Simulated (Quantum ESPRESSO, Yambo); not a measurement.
# MoSeS (2H monolayer (Janus)): G0W0 with Yambo, start to end, part 2 of 3

How does a plane-wave GW calculation on MoSeS (2H monolayer (Janus)) run from the first input to the gap?

Quantum ESPRESSO 7.5 and Yambo 5.3.0; PBE and many-body steps on it, plane waves. Known limits of the many-body steps: not at the basis limit; no spin-orbit coupling.

So far. Step 2 (Ground state): The gap is indirect, with the least direct gap 0.006 eV higher. Step 3 (Bands along the symmetry lines): The gap is 1.560 eV, as in the run before at this level.

### 4. Empty states on the mesh, 6×6×1 mesh, 101 bands

Level of this step: DFT, PBE, plane waves, norm-conserving pseudopotentials (Quantum ESPRESSO).

The sums over transitions need many empty states on a uniform mesh; this step solves for them.

pw.in

```
&control
  calculation = 'nscf'
  prefix = 'x'
  outdir = 'o'
  pseudo_dir = 'pseudo'
/
&system
  ibrav = 0
  nat = 3
  ntyp = 3
  ecutwfc = 104.0
  nbnd = 101
  force_symmorphic = .true.
/
&electrons
  conv_thr = 1e-9
  electron_maxstep = 80
  diago_full_acc = .true.
  diago_thr_init = 5e-6
/
ATOMIC_SPECIES
  Mo 95.95 Mo.upf
  S 32.06 S.upf
  Se 78.971 Se.upf
CELL_PARAMETERS angstrom
  3.2520931010 -0.0000000003 0.0000000000
  -1.6260465503 2.8163952411 0.0000000000
  0.0000000000 0.0000000000 16.0000000000
ATOMIC_POSITIONS crystal
  Mo 0.3333333333 0.6666666667 0.5036921124
  S 0.6666666667 0.3333333333 0.5991880440
  Se 0.6666666667 0.3333333333 0.3971198436
K_POINTS automatic
  6 6 1 0 0 0
```

The run is started by

```bash
OMP_NUM_THREADS=1 mpirun -n 4 pw.x -nk 4 -in pw.in > pw.out
```

What it wrote:

```text
[banner, memory and clock lines left out]
Program PWSCF v.7.5 starts

     Atomic positions and unit cell read from directory:
     o/x.save/

     Message from routine setup:
     using ibrav=0 with symmetry is DISCOURAGED, use correct ibrav instead

     G-vector sticks info

     bravais-lattice index     =            0
     lattice parameter (alat)  =       6.1456  a.u.
     unit-cell volume          =     988.9473 (a.u.)^3
     number of atoms/cell      =            3
     number of atomic types    =            3
     number of electrons       =        44.00
     number of Kohn-Sham states=          101
     kinetic-energy cutoff     =     104.0000  Ry
     charge density cutoff     =     416.0000  Ry
     Exchange-correlation= PBE
                           (   1   4   3   4   0   0   0)

     celldm(1)=   6.145565  celldm(2)=   0.000000  celldm(3)=   0.000000
     celldm(4)=   0.000000  celldm(5)=   0.000000  celldm(6)=   0.000000

     crystal axes: (cart. coord. in units of alat)
               a(1) = (   1.000000  -0.000000   0.000000 )
               a(2) = (  -0.500000   0.866025   0.000000 )
               a(3) = (   0.000000   0.000000   4.919908 )

     reciprocal axes: (cart. coord. in units 2 pi/alat)
               b(1) = (  1.000000  0.577350 -0.000000 )
               b(2) = (  0.000000  1.154701 -0.000000 )
               b(3) = ( -0.000000 -0.000000  0.203256 )
     Pseudo is Norm-conserving + core correction, Zval = 14.0
     Generated using ONCVPSP code by D. R. Hamann
     Using radial grid of 1640 points,  6 beta functions with:
     Pseudo is Norm-conserving + core correction, Zval =  6.0
     Generated using ONCVPSP code by D. R. Hamann
     Using radial grid of 1146 points,  6 beta functions with:
     Pseudo is Norm-conserving + core correction, Zval = 24.0
     Generated using ONCVPSP code by D. R. Hamann
     Using radial grid of 1214 points,  6 beta functions with:
     Mo               14.00    95.95000     Mo( 1.00)
     S                 6.00    32.06000     S ( 1.00)
     Se               24.00    78.97100     Se( 1.00)

      6 Sym. Ops. (no inversion) found

   Cartesian axes

     site n.     atom                  positions (alat units)
         1        Mo     tau(   1) = (  -0.0000000   0.5773503   2.4781190  )
         2        S      tau(   2) = (   0.5000000   0.2886751   2.9479503  )
         3        Se     tau(   3) = (   0.5000000   0.2886751   1.9537932  )

     number of k points=     7
                       cart. coord. in units 2pi/alat
        k(    1) = (   0.0000000   0.0000000   0.0000000), wk =   0.0555556
        k(    2) = (   0.0000000   0.1924501   0.0000000), wk =   0.3333333
        k(    3) = (   0.0000000   0.3849002   0.0000000), wk =   0.3333333
        k(    4) = (  -0.0000000  -0.5773503   0.0000000), wk =   0.1666667
        k(    5) = (   0.1666667   0.2886751   0.0000000), wk =   0.3333333
        k(    6) = (   0.1666667   0.4811252   0.0000000), wk =   0.6666667
        k(    7) = (   0.3333333   0.5773503   0.0000000), wk =   0.1111111

     Dense  grid:   141473 G-vectors     FFT dimensions: (  40,  40, 200)

     The potential is recalculated from file :
     o/x.save/charge-density

     Starting wfcs are   27 randomized atomic wfcs +   74 random wfcs

     Band Structure Calculation

     End of band structure calculation

          k = 0.0000 0.0000 0.0000 ( 17583 PWs)   bands (ev):

  -206.5832-146.0844-146.0844-146.0278 -59.6953 -46.2792 -46.2792 -46.2296
   -46.2296 -46.2122 -33.8360 -33.6494 -33.6494 -13.0256 -11.7428  -4.2915
    -1.3014  -1.3014  -0.7309  -0.0411  -0.0411   1.1497   3.9510   3.9510
     4.2748   4.2748   5.7383   6.5017   6.9868   7.8419   9.5346   9.9790
[...]
35.4860  35.4860  36.4294  36.6680  36.7401

          k = 0.0000 0.1925 0.0000 ( 17639 PWs)   bands (ev):

  -206.5832-146.0844-146.0844-146.0278 -59.6883 -46.2792 -46.2779 -46.2300
[...]
35.6299  35.8360  36.2329  36.5229  36.7752

          k = 0.0000 0.3849 0.0000 ( 17715 PWs)   bands (ev):

  -206.5832-146.0844-146.0844-146.0278 -59.6745 -46.2791 -46.2754 -46.2308
[...]
31.9213  32.2677  33.1023  33.1455  33.7849  33.8730  33.8992  34.1932
    34.3499  34.9535  35.3879  35.6696  35.6919  36.4287  36.6873  36.9271
    37.1053  37.5601  37.9777  38.2754  38.7156

          k =-0.0000-0.5774 0.0000 ( 17688 PWs)   bands (ev):

     [... further k-points ...]

     highest occupied, lowest unoccupied level (ev):     1.1497    2.7094

     XML data file, pseudopotentials, collected wavefunctions
```

Elapsed: 36 s, on 4 MPI ranks of Arm Neoverse V1, shared host; peak memory 0.97 GiB; 2.4 min of CPU time.

Numbers from this step:

* gap: 1.560 eV
* k of the valence top: 0, 0, 0
* k of the conduction bottom: 0.3333, 0.3333, 0
* least direct gap: 1.566 eV
* k points computed: 7
* lowest point of the top converged band, above the valence top: 35.59 eV

On this mesh the gap is 1.560 eV.

### 5. Conversion and set-up

This step: Yambo 5.3.0; conversion and set-up on PBE, plane waves, norm-conserving pseudopotentials.

The states are converted to the many-body program's format and the q mesh is built.

The run is started by

```bash
(cd o/x.save; p2y > p2y.log; mv SAVE ../..); yambo > setup.log
```

What it wrote:

```text
 Yambo, version 5.3.0

 [02] CORE Variables Setup
 =========================

  [02.01] Unit cells
  ==================

  Cell kind             :  HCP
  Atoms in the cell     :  Mo  S  Se
  number of Mo atoms    :  1
  number of S  atoms    :  1
  number of Se atoms    :  1

  List of atomic masses
  Mass of Mo    :  95.95000
  Mass of S     :  32.06000
  Mass of Se    :  78.97100

  List of atomic coordinates    : [cc]
  Mo1       : -0.55315E-10   3.5481       15.229      order 1
  S1       :   3.07278   1.77407  18.11682  order 2
  Se1       :   3.07278   1.77407  12.00716  order 3

  Alat factors          :   6.14557   5.32222  30.23562 [a.u.]
  Direct lattice volume :  988.9473 [a.u.]
  Direct lattice vectors:  A[ 1 ]  A[ 2 ]  A[ 3 ]
   A[ 1 ]:   1.0000     -0.10652E-09   0.0000      [iru]
    6.1456     -0.56692E-09   0.0000      [cc]
   A[ 2 ]: -0.500000  1.000000  0.000000  [iru]
  -3.072783  5.322216  0.000000  [cc]
   A[ 3 ]:  0.000000  0.000000  1.000000  [iru]
    0.00000   0.00000  30.23562  [cc]

  Recip. lattice volume :  0.250822 [a.u.]
  Recip. lattice vectors:  B[ 1 ]  B[ 2 ]  B[ 3 ]
   B[ 1 ]:  1.000000  0.500000  0.000000  [iku]
   1.022393  0.590279 -0.000000  [cc]
   B[ 2 ]:  0.10652E-09   1.0000       0.0000      [iku]
   0.10890E-09   1.1806      -0.0000      [cc]
   B[ 3 ]:  0.000000  0.000000  1.000000  [iku]
  -0.000000 -0.000000  0.207807  [cc]

  [02.02] Symmetries
  ==================

  Inversion symmetry    : yes
  Spatial inversion     : no
  Inversion index       :   7
  K-space Time-reversal : yes
  Magnetic symmetries   : no
  Time-reversal derived K-space symmetries:   7  12
  Group table correct   : yes
  Symmetries units      :  [cc]

   [S  1]:   1.0000     -0.52115E-26   0.0000      0.55007E-16   1.0000       0.0000       0.0000       0.0000       1.0000
   [S  2]: -0.500000  0.866025  0.000000 -0.866025 -0.500000  0.000000  0.000000  0.000000  1.000000
   [S  3]: -0.500000 -0.866025  0.000000  0.866025 -0.500000  0.000000  0.000000  0.000000  1.000000
   [S  4]:  -1.0000      0.18450E-09   0.0000      0.14203E-09   1.0000       0.0000       0.0000       0.0000       1.0000
   [S  5]:  0.500000  0.866025  0.000000  0.866025 -0.500000  0.000000  0.000000  0.000000  1.000000
   [S  6]:  0.500000 -0.866025  0.000000 -0.866025 -0.500000  0.000000  0.000000  0.000000  1.000000
   [S* 7]:  -1.0000      0.52115E-26  -0.0000     -0.55007E-16  -1.0000      -0.0000      -0.0000      -0.0000      -1.0000
   [S* 8]:  0.500000 -0.866025 -0.000000  0.866025  0.500000 -0.000000 -0.000000 -0.000000 -1.000000
   [S* 9]:  0.500000  0.866025 -0.000000 -0.866025  0.500000 -0.000000 -0.000000 -0.000000 -1.000000
   [S*10]:   1.0000     -0.18450E-09  -0.0000     -0.14203E-09  -1.0000      -0.0000      -0.0000      -0.0000      -1.0000
   [S*11]: -0.500000 -0.866025 -0.000000 -0.866025  0.500000 -0.000000 -0.000000 -0.000000 -1.000000
[...]
K/Q-points units:
  rlu = crystal or reduced units; cc = cartesian coordinates; iku = interal k-units

  K [1]          [rlu]:  0.000000  0.000000  0.000000
         WF components:  17583
  K [2]          [rlu]: -0.71101E-26  0.16667       0.0000
         WF components:  17639
  K [3]          [rlu]: -0.77578E-26  0.33333       0.0000
         WF components:  17715
  K [4]          [rlu]:  0.12687E-25 -0.50000       0.0000
         WF components:  17688
  K [5]          [rlu]:  0.166667  0.166667  0.000000
         WF components:  17726
  K [6]          [rlu]:  0.166667  0.333333  0.000000
         WF components:  17745
  K [7]          [rlu]:  0.333333  0.333333  0.000000
         WF components:  17754

  [02.05] Energies & Occupations
  ==============================

  [X] === General ===
  [X] Electronic Temperature                        :  0.000000  0.000000 [eV K]
  [X] Bosonic    Temperature                        :  0.000000  0.000000 [eV K]
  [X] Finite Temperature mode                       : no
  [X] El. density                                   :  0.30025E+24 [cm-3]
  [X] Fermi Level                                   :  1.149714 [eV]

  [X] === Gaps and Widths ===
  [X] Conduction Band Min                           :  1.559727 [eV]
  [X] Valence Band Max                              :  0.000000 [eV]
  [X] Filled Bands                                  :  22
  [X] Empty Bands                                   :   23  101
  [X] Direct Gap                                    :  1.565665 [eV]
  [X] Direct Gap localized at k                     :   7
  [X] Indirect Gap                                  :  1.559727 [eV]
  [X] Indirect Gap between kpts                     :   1   7
  [X] Last valence band width                       :  0.883111 [eV]
  [X] 1st conduction band width                     :  1.241595 [eV]

  E @ K [1]:  [eV]
  -207.7329 -147.2341 -147.2341 -147.1775  -60.8450  -47.4289  -47.4289  -47.3793
[...]
occ @ K [1]
[...]
E @ K [2]:  [eV]
[...]
occ @ K [2]
[...]
E @ K [3]:  [eV]
[...]
occ @ K [3]
[...]
E @ K [4]:  [eV]
[...]
occ @ K [4]
[...]
E @ K [5]:  [eV]
[...]
occ @ K [5]
[...]
E @ K [6]:  [eV]
[...]
occ @ K [6]
[...]
E @ K [7]:  [eV]
[...]
occ @ K [7]
[...]
0.000000  0.000000  0.000000  0.000000  0.000000  0.000000  0.000000  0.000000
   0.000000  0.000000  0.000000  0.000000  0.000000  0.000000  0.000000  0.000000

 [03] Transferred momenta grid and indexing
 ==========================================

 IBZ Q-points                                      :   7
 BZ  Q-points                                      :   36

 K/Q-points units:
 rlu = crystal or reduced units; cc = cartesian coordinates; iku = interal k-units

 Q [1]          [rlu]:  0.000000  0.000000  0.000000
 Q [2]          [rlu]:  0.10586E-16  0.16667       0.0000
 Q [3]          [rlu]:  0.21172E-16  0.33333       0.0000
 Q [4]          [rlu]: -0.31758E-16 -0.50000       0.0000
 Q [5]          [rlu]:  0.166667  0.166667  0.000000
 Q [6]          [rlu]:  0.166667  0.333333  0.000000
 Q [7]          [rlu]:  0.333333  0.333333  0.000000

  [03.01] X indexes
  =================

   [03.01.01] Sigma indexes
   ========================

 [06] Game Over & Game summary
```

(Part 2 of 3 ends here.)

[Paths, hosts, dates, memory and timing lines, banners, echoed tables and standing remarks are left out of the program output.]

[Logs are printed without paths, hosts, clocks, repeated set-up lines and the standing remarks that a program may print on its own settings, such as how far it seeks lower states.]

[Runs of the session that timed out or met a known fault of the program may be left out.]

[Hosts, paths, dates, database ids (printed as entryN), source tags and the programs' standing remarks are cut or masked in the printed files.]
